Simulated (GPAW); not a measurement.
## A Ca chain with a P atom on top of one atom: transmission at several levels

Wanted: the zero-bias transmission of a Ca chain with a P atom on top of one atom on a ladder of levels, with run times.

Main program and level: GPAW 26.7.0; GPAW LCAO, PAW setups; Landauer transmission from Green's functions with principal layers (ASE), zero bias.

**1. Starting point**

The cell holds 12 atoms: 11 Ca and 1 P. Cell: a = 9.000 Å, b = 9.000 Å, c = 42.900 Å, α = 90.0°, β = 90.0°, γ = 90.0°. Regions: left lead, 5 atoms (5 Ca); channel, 2 atoms (1 Ca and 1 P); right lead, 5 atoms (5 Ca). Vacuum lies along a and b. The structure is stacked along c, and the current runs across the ab planes.

**2. Double-zeta polarised basis**

The script solves lead and junction separately, takes H and S in the orbital basis, and joins semi-infinite leads through their self-energies; the dzp basis is the working standard.

The input, run.py:

```python
import json
import numpy as np
from ase import Atoms
from ase.transport.calculators import TransportCalculator
from gpaw import GPAW, FermiDirac
from gpaw.lcao.tools import get_lcao_hamiltonian
from scipy.linalg import eigh

# The junction with lead layers at both ends, along the third cell vector
device = Atoms(
    ['Ca', 'Ca', 'Ca', 'Ca', 'Ca', 'Ca', 'P', 'Ca', 'Ca', 'Ca', 'Ca', 'Ca'],
    positions=[
        [4.50000, 4.50000, 1.95000],
        [4.50000, 4.50000, 5.85000],
        [4.50000, 4.50000, 9.75000],
        [4.50000, 4.50000, 13.65000],
        [4.50000, 4.50000, 17.55000],
        [4.50000, 4.50000, 21.45000],
        [7.26290, 4.50000, 21.45000],
        [4.50000, 4.50000, 25.35000],
        [4.50000, 4.50000, 29.25000],
        [4.50000, 4.50000, 33.15000],
        [4.50000, 4.50000, 37.05000],
        [4.50000, 4.50000, 40.95000]],
    cell=[[9.0, 0.0, 0.0], [0.0, 9.0, 0.0], [0.0, 0.0, 42.9]],
    pbc=True)

# One principal layer of the lead: the first 3 atoms of the device
lead = Atoms(
    ['Ca', 'Ca', 'Ca'],
    positions=[
        [4.50000, 4.50000, 1.95000],
        [4.50000, 4.50000, 5.85000],
        [4.50000, 4.50000, 9.75000]],
    cell=[[9.0, 0.0, 0.0], [0.0, 9.0, 0.0], [0.0, 0.0, 11.7]],
    pbc=True)

settings = dict(mode='lcao', basis='dzp', xc='PBE', h=0.2,
                occupations=FermiDirac(0.1), maxiter=250,
                mixer=dict(beta=0.1, nmaxold=8, weight=100.0),
                convergence=dict(density=0.0001))
energies = np.arange(-2, 2 + 1e-9, 0.05)
eta = 0.0001
n1, n2 = 1, 1
# k and -k transmit alike, so half of the mesh across the current serves
mesh = [(i, j) for i in range(n1) for j in range(n2) if (i, j) <= (-i % n1, -j % n2)]
weights = np.array([1 if (i, j) == (-i % n1, -j % n2) else 2 for i, j in mesh]) / (n1 * n2)

# [... helper functions left out ...]
fermi_lead = ground_state(lead, (1, 1, 10), 'lead.txt')
fermi_device = ground_state(device, (1, 1, 2), 'device.txt')
# [... loop over the mesh left out, but for ...]
        # Shift the lead onto the potential of the device's first layer
        shift = ((H[:, 0, 0] - H0[:, 0, 0]) / S0[0, 0]).real.mean()
# [...]
kT = 8.617333e-5 * 300
bias = [0.1, 0.2, 0.5, 1.0, 1.5, 2.0]
# [... integrals and printing left out ...]
```

Started as:

```console
OMP_NUM_THREADS=1 OPENBLAS_NUM_THREADS=1 python run.py
```

The log of the run:

```text
gpaw.KohnShamConvergenceError
```

Wall time 22 min (1 thread of AMD EPYC 9R45, shared host); peak memory 1.4 GiB.

No converged result was reached; the numbers in the log don't describe the system.

**3. GPAW, szp**

The second zeta is dropped, the polarisation orbitals stay.

Changes to run.py since step 2:

```diff
@@ -37,3 +37,3 @@
 
-settings = dict(mode='lcao', basis='dzp', xc='PBE', h=0.2,
+settings = dict(mode='lcao', basis='szp(dzp)', xc='PBE', h=0.2,
                 occupations=FermiDirac(0.1), maxiter=250,
```

The log of the run:

```text
gpaw.KohnShamConvergenceError
```

The job ended after 14 min (1 thread; peak memory 1.4 GiB).

The run stopped without converging, so none of its numbers is a property of the system.

**4. Minimal basis**

The minimal basis is the cheapest rung: no second zeta and no polarisation.

Changes to run.py since step 3:

```diff
@@ -37,3 +37,3 @@
 
-settings = dict(mode='lcao', basis='szp(dzp)', xc='PBE', h=0.2,
+settings = dict(mode='lcao', basis='sz(dzp)', xc='PBE', h=0.2,
                 occupations=FermiDirac(0.1), maxiter=250,
```

The log of the run:

```text
gpaw.KohnShamConvergenceError
```

The job ended after 9.3 min (1 thread; peak memory 1.3 GiB).

No converged result was reached; the numbers in the log don't describe the system.

**5. LDA in the dzp basis**

Back in the dzp basis, the functional changes from PBE to LDA, to set the spread between functionals beside that between bases.

Changes to run.py since step 4:

```diff
@@ -37,3 +37,3 @@
 
-settings = dict(mode='lcao', basis='sz(dzp)', xc='PBE', h=0.2,
+settings = dict(mode='lcao', basis='dzp', xc='LDA', h=0.2,
                 occupations=FermiDirac(0.1), maxiter=250,
```

The log of the run:

```text
gpaw.KohnShamConvergenceError
```

Run time: 13 min. Hardware: 1 thread; peak memory 1.4 GiB.

The run stopped without converging, so none of its numbers is a property of the system.

**6. Density threshold 1e-06, SCF mesh 1×1×1**

The Hamiltonian is taken from the last density. The density threshold is one of the tests that end the cycle; the energy must settle too, so a loose value may not be the test that decides. The SCF mesh sets the Fermi level of the repeated cell.

Changes to run.py since step 5:

```diff
@@ -37,6 +37,6 @@
 
-settings = dict(mode='lcao', basis='dzp', xc='LDA', h=0.2,
+settings = dict(mode='lcao', basis='dzp', xc='PBE', h=0.2,
                 occupations=FermiDirac(0.1), maxiter=250,
                 mixer=dict(beta=0.1, nmaxold=8, weight=100.0),
-                convergence=dict(density=0.0001))
+                convergence=dict(density=1e-06))
 energies = np.arange(-2, 2 + 1e-9, 0.05)
@@ -50,3 +50,3 @@
 fermi_lead = ground_state(lead, (1, 1, 10), 'lead.txt')
-fermi_device = ground_state(device, (1, 1, 2), 'device.txt')
+fermi_device = ground_state(device, (1, 1, 1), 'device.txt')
 # [... loop over the mesh left out, but for ...]
```

The log of the run:

```text
LinAlgError: Array must not contain infs or NaNs
```

It took 2.7 min on 1 thread; peak memory 1.4 GiB.

The run ended with an error.

The program's message: “LinAlgError: Array must not contain infs or NaNs”

**7. A second varied run**

A last run, with other settings again.

Changes to run.py since step 6:

```diff
@@ -38,5 +38,5 @@
 settings = dict(mode='lcao', basis='dzp', xc='PBE', h=0.2,
-                occupations=FermiDirac(0.1), maxiter=250,
+                occupations=FermiDirac(1.0), maxiter=50,
                 mixer=dict(beta=0.1, nmaxold=8, weight=100.0),
-                convergence=dict(density=1e-06))
+                convergence=dict(density=0.0001))
 energies = np.arange(-2, 2 + 1e-9, 0.05)
@@ -50,3 +50,3 @@
 fermi_lead = ground_state(lead, (1, 1, 10), 'lead.txt')
-fermi_device = ground_state(device, (1, 1, 1), 'device.txt')
+fermi_device = ground_state(device, (1, 1, 2), 'device.txt')
 # [... loop over the mesh left out, but for ...]
```

The log of the run:

```text
gpaw.KohnShamConvergenceError
```

Elapsed: 3.1 min, on 1 thread; peak memory 1.4 GiB.

The run stopped without converging, so none of its numbers is a property of the system.

The fault put into the input: a smearing of electronvolts, under a cap of 50 iterations, which ended the run (width = 1.0).

**8. Summary of results**

What this shows: No run of this session gave a sound result, so the opening question stays open. Put into the input on purpose: a smearing of electronvolts, under a cap of 50 iterations, which ended the run.

[Logs are printed without paths, hosts, clocks, repeated set-up lines and the standing remarks that a program may print on its own settings, such as how far it seeks lower states.]

[Hosts, paths, dates, database ids (printed as entryN), source tags and the programs' standing remarks are cut or masked in the printed files.]
